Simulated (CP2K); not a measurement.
## Near-edge X-ray absorption of dimethylamine by TDDFT

Aim: the absorption lines of gas-phase dimethylamine (C K and N K edges), atom by atom, and how they depend on functional, basis and the core-level correction.

Main program and level: CP2K 2026.2; linear-response TDDFT with core-valence separation, all-electron GAPW.

Most raw output is cut from this account.

### Step 1. The structure

Bond lengths: C1–N2 1.457 Å, N2–C3 1.457 Å, C1–H4 1.095 Å, C1–H5 1.095 Å, C1–H6 1.094 Å, N2–H7 1.020 Å, C3–H8 1.095 Å, C3–H9 1.094 Å, C3–H10 1.095 Å. Angles: C1–N2–C3 111.0°, C1–N2–H7 109.2°, C3–N2–H7 109.2°, N2–C1–H4 111.5°, N2–C1–H5 111.2°, N2–C1–H6 109.5°, H4–C1–H5 109.1°, H4–C1–H6 107.9°, H5–C1–H6 107.5°, N2–C3–H8 111.5°, N2–C3–H9 109.5°, N2–C3–H10 111.2°, H8–C3–H9 107.9°, H8–C3–H10 109.1°.

### Step 2. Geometry

The start structure is a rough guess, built from the bonding pattern.

Contents of run.inp:

```
&GLOBAL
  PROJECT mol
  RUN_TYPE GEO_OPT
  PRINT_LEVEL LOW
  PREFERRED_DIAG_LIBRARY SCALAPACK
&END GLOBAL
&MOTION
  &GEO_OPT
    OPTIMIZER BFGS
    MAX_ITER 60
    MAX_FORCE 6.0E-4
    MAX_DR 6.0E-3
    RMS_DR 3.0E-3
  &END GEO_OPT
&END MOTION
&FORCE_EVAL
  &DFT
    BASIS_SET_FILE_NAME BASIS_MOLOPT_UZH
    POTENTIAL_FILE_NAME POTENTIAL_UZH
    CHARGE 0
    &MGRID
      CUTOFF 320
      REL_CUTOFF 40
    &END MGRID
    &SCF
      EPS_SCF 1.0E-6
      MAX_SCF 60
    &END SCF
    &XC
      &XC_FUNCTIONAL PBE
      &END XC_FUNCTIONAL
    &END XC
  &END DFT
  &SUBSYS
    &CELL
      ABC 12 12 12
      PERIODIC XYZ
    &END CELL
    &TOPOLOGY
      &CENTER_COORDINATES
      &END CENTER_COORDINATES
    &END TOPOLOGY
    &COORD
      C     1.182800    0.198300    0.135700
      N    -0.007300    0.193500   -0.704200
      C    -1.201800   -0.069900    0.086600
      H     1.332300   -0.769300    0.626000
      H     1.125900    0.981600    0.898500
      H     2.063400    0.402900   -0.481000
      H     0.088600   -0.528500   -1.417800
      H    -1.152600   -1.048700    0.574900
      H    -2.080100   -0.063000   -0.566300
      H    -1.351200    0.703100    0.847500
    &END COORD
    &KIND C
      BASIS_SET TZV2P-MOLOPT-PBE-GTH-q4
      POTENTIAL GTH-PBE-q4
    &END KIND
    &KIND N
      BASIS_SET TZV2P-MOLOPT-PBE-GTH-q5
      POTENTIAL GTH-PBE-q5
    &END KIND
    &KIND H
      BASIS_SET TZV2P-MOLOPT-PBE-GTH-q1
      POTENTIAL GTH-PBE-q1
    &END KIND
  &END SUBSYS
&END FORCE_EVAL
```

The run is started by

```console
$ OMP_NUM_THREADS=2 cp2k.psmp -i run.inp -o run.out
```

Wall time 1.9 min (2 threads of Arm Neoverse V2, shared host); peak memory 0.98 GiB.

The optimisation converged. Bond lengths (Å): C1–N2 1.460, N2–C3 1.460, C–H 1.098 to 1.111, N–H 1.020.

### Step 3. C K edge, PBEh(45%), aug-cc-pVDZ

One atom of each bonding pattern is excited: C1 (bonded to N and 3 H), counted 2 times.

Contents of run.inp:

```
&GLOBAL
  PROJECT mol
  RUN_TYPE ENERGY
  PRINT_LEVEL LOW
  PREFERRED_DIAG_LIBRARY SCALAPACK
&END GLOBAL
&FORCE_EVAL
  &DFT
    BASIS_SET_FILE_NAME EMSL_BASIS_SETS
    POTENTIAL_FILE_NAME POTENTIAL
    AUTO_BASIS RI_XAS MEDIUM
    CHARGE 0
    &MGRID
      CUTOFF 300
      REL_CUTOFF 50
      NGRIDS 5
    &END MGRID
    &QS
      METHOD GAPW
    &END QS
    &POISSON
      PERIODIC NONE
      PSOLVER WAVELET
    &END POISSON
    &SCF
      SCF_GUESS ATOMIC
      EPS_SCF 1.0E-07
      MAX_SCF 60
    &END SCF
    &XC
      &XC_FUNCTIONAL
        &HYB_GGA_XC_PBEH
          _BETA 0.45
        &END HYB_GGA_XC_PBEH
      &END XC_FUNCTIONAL
      &HF
        FRACTION 0.45
        &MEMORY
          MAX_MEMORY 3000
        &END MEMORY
      &END HF
    &END XC
    &XAS_TDP
      &DONOR_STATES
        DEFINE_EXCITED BY_INDEX
        ATOM_LIST 1
        STATE_TYPES 1s
        N_SEARCH 3
        LOCALIZE
      &END DONOR_STATES
      TAMM_DANCOFF T
      N_EXCITED 30
      GRID C 150 200
      &KERNEL
        RI_REGION 3
        &XC_FUNCTIONAL
          &HYB_GGA_XC_PBEH
            _BETA 0.45
          &END HYB_GGA_XC_PBEH
        &END XC_FUNCTIONAL
        &EXACT_EXCHANGE
          FRACTION 0.45
        &END EXACT_EXCHANGE
      &END KERNEL
    &END XAS_TDP
    &LOCALIZE
    &END LOCALIZE
  &END DFT
  &SUBSYS
    &CELL
      ABC 13 13 13
      PERIODIC NONE
    &END CELL
    &TOPOLOGY
      &CENTER_COORDINATES
      &END CENTER_COORDINATES
    &END TOPOLOGY
    &COORD
      C     1.204375    0.184794    0.135085
      N    -0.007484    0.202555   -0.678892
      C    -1.220581   -0.087859    0.079579
      H     1.372275   -0.765788    0.685035
      H     1.155399    0.993125    0.880519
      H     2.078733    0.374478   -0.502182
      H     0.085359   -0.460224   -1.448873
      H    -1.197751   -1.055276    0.625203
      H    -2.085034   -0.093103   -0.598109
      H    -1.385290    0.707298    0.822635
    &END COORD
    &KIND C
      BASIS_SET aug-cc-pVDZ
      POTENTIAL ALL
    &END KIND
    &KIND N
      BASIS_SET aug-cc-pVDZ
      POTENTIAL ALL
    &END KIND
    &KIND H
      BASIS_SET aug-cc-pVDZ
      POTENTIAL ALL
    &END KIND
  &END SUBSYS
&END FORCE_EVAL
```

Elapsed: 38 s, on 2 threads; peak memory 1.4 GiB; 63 s of CPU time.

132 basis functions. The leading line of an atom is its first one with 35 % of the strongest within 2.5 eV of its lowest line over the strength cut. The first lines with a strength over 0.0015, states within 0.01 eV together:

| atom | energy (eV) | states | strength, one atom |
| --- | --- | --- | --- |
| C1 (bonded to N and 3 H), 2 alike | 284.09 | 1 | 0.0089 |
|  | 284.84 | 1 | 0.0129 |
|  | 285.00 | 1 | 0.0182 |
|  | 285.13 | 1 | 0.0101 |
|  | 285.69 | 1 | 0.0057 |
|  | 286.11 | 1 | 0.0066 |
|  | 286.39 | 1 | 0.0044 |

On this uncorrected scale the thresholds (GW2X ionisation energy less its shift, from the run below) lie at C1 286.2 eV; lines above them are discretised continuum.

Broadened with Gaussians of full width 0.5 eV, alike atoms added (oscillator strength per eV; rows of zeros left out):

| E (eV) | sum |
| --- | --- |
| 283.50 | 0.001 |
| 283.75 | 0.009 |
| 284.00 | 0.030 |
| 284.25 | 0.026 |
| 284.50 | 0.023 |
| 284.75 | 0.086 |
| 285.00 | 0.136 |
| 285.25 | 0.077 |
| 285.50 | 0.028 |
| 285.75 | 0.027 |
| 286.00 | 0.033 |
| 286.25 | 0.038 |
| 286.50 | 0.034 |
| 286.75 | 0.026 |
| 287.00 | 0.046 |
| 287.25 | 0.109 |
| 287.50 | 0.112 |
| 287.75 | 0.051 |
| 288.00 | 0.038 |
| 288.25 | 0.067 |
| 288.50 | 0.069 |
| 288.75 | 0.032 |
| 289.00 | 0.017 |
| 289.25 | 0.034 |
| 289.50 | 0.030 |
| 289.75 | 0.012 |
| 290.00 | 0.003 |
| 290.25 | 0.003 |
| 290.50 | 0.014 |
| 290.75 | 0.024 |
| 291.00 | 0.014 |
| 291.25 | 0.008 |
| 291.50 | 0.016 |
| 291.75 | 0.017 |
| 292.00 | 0.007 |
| 292.25 | 0.001 |
| 292.50 | 0.001 |
| 292.75 | 0.009 |
| 293.00 | 0.032 |
| 293.25 | 0.052 |

### Step 4. GW2X correction, C K edge

Changed: GW2X switched on. The orbitals of the earlier run with this functional and basis are copied in, so most of the SCF is skipped.

Changes to run.inp since step 3:

```diff
@@ -25,3 +25,3 @@
     &SCF
-      SCF_GUESS ATOMIC
+      SCF_GUESS RESTART
       EPS_SCF 1.0E-07
@@ -64,2 +64,4 @@
       &END KERNEL
+      &GW2X
+      &END GW2X
     &END XAS_TDP
```

The job ended after 12 s (2 threads; peak memory 1.4 GiB).

The closing ENERGY line (-134.252 Ha) differs from the SCF total energy (-135.032 Ha); it is printed after the GW2X step and isn't used here.

Against PBEh(45%) in aug-cc-pVDZ, the leading line moves by +6.45 eV, to 290.54 eV.

| atom | GW2X shift (eV) | core ionisation energy (eV) | leading line (eV) | term value (eV) |
| --- | --- | --- | --- | --- |
| C1 | 6.45 | 292.65 | 290.54 | 2.11 |

### Step 5. N K edge, PBEh(45%), aug-cc-pVDZ

One atom of each bonding pattern is excited: N2 (bonded to 2 C and H).

Changes to run.inp since step 4:

```diff
@@ -45,3 +45,3 @@
         DEFINE_EXCITED BY_INDEX
-        ATOM_LIST 1
+        ATOM_LIST 2
         STATE_TYPES 1s
@@ -52,3 +52,3 @@
       N_EXCITED 30
-      GRID C 150 200
+      GRID N 150 200
       &KERNEL
@@ -64,4 +64,2 @@
       &END KERNEL
-      &GW2X
-      &END GW2X
     &END XAS_TDP
```

It took 10 s on 2 threads; peak memory 1.4 GiB.

132 basis functions. The leading line of an atom is its first one with 35 % of the strongest within 2.5 eV of its lowest line over the strength cut. The first lines with a strength over 0.0015, states within 0.01 eV together:

| atom | energy (eV) | states | strength, one atom |
| --- | --- | --- | --- |
| N2 (bonded to 2 C and H) | 397.71 | 1 | 0.0119 |
|  | 398.81 | 1 | 0.0027 |
|  | 399.06 | 1 | 0.0050 |
|  | 399.55 | 1 | 0.0036 |
|  | 399.96 | 1 | 0.0076 |
|  | 400.10 | 1 | 0.0121 |
|  | 400.76 | 1 | 0.0026 |

On this uncorrected scale the thresholds (GW2X ionisation energy less its shift, from the run below) lie at N2 400.0 eV; lines above them are discretised continuum.

Broadened with Gaussians of full width 0.5 eV, alike atoms added (oscillator strength per eV; rows of zeros left out):

| E (eV) | sum |
| --- | --- |
| 397.25 | 0.002 |
| 397.50 | 0.014 |
| 397.75 | 0.022 |
| 398.00 | 0.009 |
| 398.25 | 0.001 |
| 398.50 | 0.002 |
| 398.75 | 0.008 |
| 399.00 | 0.013 |
| 399.25 | 0.011 |
| 399.50 | 0.011 |
| 399.75 | 0.019 |
| 400.00 | 0.035 |
| 400.25 | 0.023 |
| 400.50 | 0.008 |
| 400.75 | 0.020 |
| 401.00 | 0.062 |
| 401.25 | 0.074 |
| 401.50 | 0.039 |
| 401.75 | 0.013 |
| 402.00 | 0.006 |
| 402.25 | 0.013 |
| 402.50 | 0.017 |
| 402.75 | 0.016 |
| 403.00 | 0.016 |
| 403.25 | 0.023 |
| 403.50 | 0.037 |
| 403.75 | 0.020 |
| 404.00 | 0.003 |
| 404.25 | 0.001 |
| 404.50 | 0.001 |
| 404.75 | 0.003 |
| 405.00 | 0.002 |
| 405.25 | 0.001 |
| 405.75 | 0.002 |
| 406.00 | 0.002 |
| 406.25 | 0.001 |
| 406.50 | 0.009 |
| 406.75 | 0.032 |
| 407.00 | 0.030 |
| 407.25 | 0.007 |

### Step 6. GW2X correction, N K edge

Changed: GW2X switched on. The orbitals of the earlier run with this functional and basis are copied in, so most of the SCF is skipped.

Changes to run.inp since step 5:

```diff
@@ -64,2 +64,4 @@
       &END KERNEL
+      &GW2X
+      &END GW2X
     &END XAS_TDP
```

Run time: 12 s. Hardware: 2 threads; peak memory 1.4 GiB.

The closing ENERGY line (-134.252 Ha) differs from the SCF total energy (-135.032 Ha); it is printed after the GW2X step and isn't used here.

Against PBEh(45%) in aug-cc-pVDZ, the leading line moves by +5.30 eV, to 403.01 eV.

| atom | GW2X shift (eV) | core ionisation energy (eV) | leading line (eV) | term value (eV) |
| --- | --- | --- | --- | --- |
| N2 | 5.30 | 405.32 | 403.01 | 2.31 |

### Step 7. Another functional, C K edge

Changed: functional from PBEh(45%) to PBE0.

Changes to run.inp since step 3:

```diff
@@ -32,3 +32,2 @@
         &HYB_GGA_XC_PBEH
-          _BETA 0.45
         &END HYB_GGA_XC_PBEH
@@ -36,3 +35,3 @@
       &HF
-        FRACTION 0.45
+        FRACTION 0.25
         &MEMORY
@@ -57,3 +56,2 @@
           &HYB_GGA_XC_PBEH
-            _BETA 0.45
           &END HYB_GGA_XC_PBEH
@@ -61,3 +59,3 @@
         &EXACT_EXCHANGE
-          FRACTION 0.45
+          FRACTION 0.25
         &END EXACT_EXCHANGE
```

Run time: 38 s. Hardware: 2 threads; peak memory 1.4 GiB; 63 s of CPU time.

Against PBEh(45%) in aug-cc-pVDZ, the leading line moves by -6.50 eV, to 277.59 eV; the strength of C1's goes from 0.0089 to 0.0041. The next line of C1 over the strength cut lies 0.64 eV higher, against 0.75.

### Step 8. Another functional, N K edge

Changed: functional from PBEh(45%) to BHandHLYP.

Changes to run.inp since step 5:

```diff
@@ -25,3 +25,3 @@
     &SCF
-      SCF_GUESS RESTART
+      SCF_GUESS ATOMIC
       EPS_SCF 1.0E-07
@@ -31,8 +31,7 @@
       &XC_FUNCTIONAL
-        &HYB_GGA_XC_PBEH
-          _BETA 0.45
-        &END HYB_GGA_XC_PBEH
+        &HYB_GGA_XC_BHANDHLYP
+        &END HYB_GGA_XC_BHANDHLYP
       &END XC_FUNCTIONAL
       &HF
-        FRACTION 0.45
+        FRACTION 0.5
         &MEMORY
@@ -56,8 +55,7 @@
         &XC_FUNCTIONAL
-          &HYB_GGA_XC_PBEH
-            _BETA 0.45
-          &END HYB_GGA_XC_PBEH
+          &HYB_GGA_XC_BHANDHLYP
+          &END HYB_GGA_XC_BHANDHLYP
         &END XC_FUNCTIONAL
         &EXACT_EXCHANGE
-          FRACTION 0.45
+          FRACTION 0.5
         &END EXACT_EXCHANGE
```

The job ended after 40 s (2 threads; peak memory 1.4 GiB; 66 s of CPU time).

Against PBEh(45%) in aug-cc-pVDZ, the leading line moves by +2.15 eV, to 399.86 eV; the strength of N2's goes from 0.0119 to 0.0147. The next line of N2 over the strength cut lies 1.26 eV higher, against 1.10.

### Step 9. GW2X on another functional, C K edge

Changed: functional from PBEh(45%) to PBE0 and GW2X switched on. The orbitals of the earlier run with this functional and basis are copied in, so most of the SCF is skipped.

Changes to run.inp since step 3:

```diff
@@ -25,3 +25,3 @@
     &SCF
-      SCF_GUESS ATOMIC
+      SCF_GUESS RESTART
       EPS_SCF 1.0E-07
@@ -32,3 +32,2 @@
         &HYB_GGA_XC_PBEH
-          _BETA 0.45
         &END HYB_GGA_XC_PBEH
@@ -36,3 +35,3 @@
       &HF
-        FRACTION 0.45
+        FRACTION 0.25
         &MEMORY
@@ -57,3 +56,2 @@
           &HYB_GGA_XC_PBEH
-            _BETA 0.45
           &END HYB_GGA_XC_PBEH
@@ -61,5 +59,7 @@
         &EXACT_EXCHANGE
-          FRACTION 0.45
+          FRACTION 0.25
         &END EXACT_EXCHANGE
       &END KERNEL
+      &GW2X
+      &END GW2X
     &END XAS_TDP
```

Elapsed: 12 s, on 2 threads; peak memory 1.4 GiB; 19 s of CPU time.

The closing ENERGY line (-134.246 Ha) differs from the SCF total energy (-135.012 Ha); it is printed after the GW2X step and isn't used here.

Against PBEh(45%) in aug-cc-pVDZ, the leading line moves by +7.12 eV, to 291.21 eV. The next line of C1 over the strength cut lies 0.65 eV higher, against 0.75.

| atom | GW2X shift (eV) | core ionisation energy (eV) | leading line (eV) | term value (eV) |
| --- | --- | --- | --- | --- |
| C1 | 13.63 | 292.47 | 291.21 | 1.26 |

### Step 10. Another basis, N K edge

Changed: basis from aug-cc-pVDZ to pc-2.

Changes to run.inp since step 5:

```diff
@@ -25,3 +25,3 @@
     &SCF
-      SCF_GUESS RESTART
+      SCF_GUESS ATOMIC
       EPS_SCF 1.0E-07
@@ -90,3 +90,3 @@
     &KIND C
-      BASIS_SET aug-cc-pVDZ
+      BASIS_SET pc-2
       POTENTIAL ALL
@@ -94,3 +94,3 @@
     &KIND N
-      BASIS_SET aug-cc-pVDZ
+      BASIS_SET pc-2
       POTENTIAL ALL
@@ -98,3 +98,3 @@
     &KIND H
-      BASIS_SET aug-cc-pVDZ
+      BASIS_SET pc-2
       POTENTIAL ALL
```

It took 48 s on 2 threads; peak memory 1.8 GiB.

Against PBEh(45%) in aug-cc-pVDZ, the leading line moves by -0.18 eV, to 397.53 eV; the strength of N2's goes from 0.0119 to 0.0162. The next line of N2 over the strength cut lies 1.51 eV higher, against 1.10.

| atom | energy (eV) | states | strength, one atom |
| --- | --- | --- | --- |
| N2 (bonded to 2 C and H) | 397.53 | 1 | 0.0162 |
|  | 399.04 | 1 | 0.0033 |
|  | 399.33 | 1 | 0.0143 |
|  | 399.59 | 1 | 0.0146 |

### Step 11. The C K edge level by level

| level | exact exchange (%) | C1 (eV) |
| --- | --- | --- |
| PBE0 | 25 | 277.59 |
| PBEh(45%) | 45 | 284.09 |
| PBE0 + GW2X | 25 | 291.21 |
| PBEh(45%) + GW2X | 45 | 290.54 |

Leading lines.

### Step 12. The N K edge level by level

| level | exact exchange (%) | N2 (eV) |
| --- | --- | --- |
| PBEh(45%) | 45 | 397.71 |
| BHandHLYP | 50 | 399.86 |
| PBEh(45%) + GW2X | 45 | 403.01 |

Leading lines.

### Step 13. Outcome

| Item | Value |
| --- | --- |
| C 1s ionisation energy, PBEh(45%) + GW2X | C1 292.65 eV |
| N 1s ionisation energy, PBEh(45%) + GW2X | N2 405.32 eV |
| C K edge, leading lines, PBEh(45%) + GW2X | C1 290.54 eV |
| N K edge, leading lines, PBEh(45%) + GW2X | N2 403.01 eV |

In words: At the C K edge the leading line of C1 moves from 277.6 eV (PBE0) to 284.1 eV (PBEh(45%)); with GW2X it lies at 291.2 eV (PBE0) and 290.5 eV (PBEh(45%)). At the N K edge the leading line of N2 moves from 397.7 eV (PBEh(45%)) to 399.9 eV (BHandHLYP); with GW2X it lies at 403.0 eV (PBEh(45%)). Lines are vertical, at one geometry, with no vibrational structure. GW2X ionisation energies and lines can be off by 1 to 2 eV either way, and a good line position may hide errors that cancel. These values hold no scalar relativity, about 0.1 eV for C 1s. Rydberg lines, and the discretised continuum above threshold, depend on the basis and the box.

[Logs are printed without paths, hosts, clocks, repeated set-up lines and the standing remarks that a program may print on its own settings, such as how far it seeks lower states.]

[Hosts, paths, dates, database ids (printed as entryN), source tags and the programs' standing remarks are cut or masked in the printed files.]
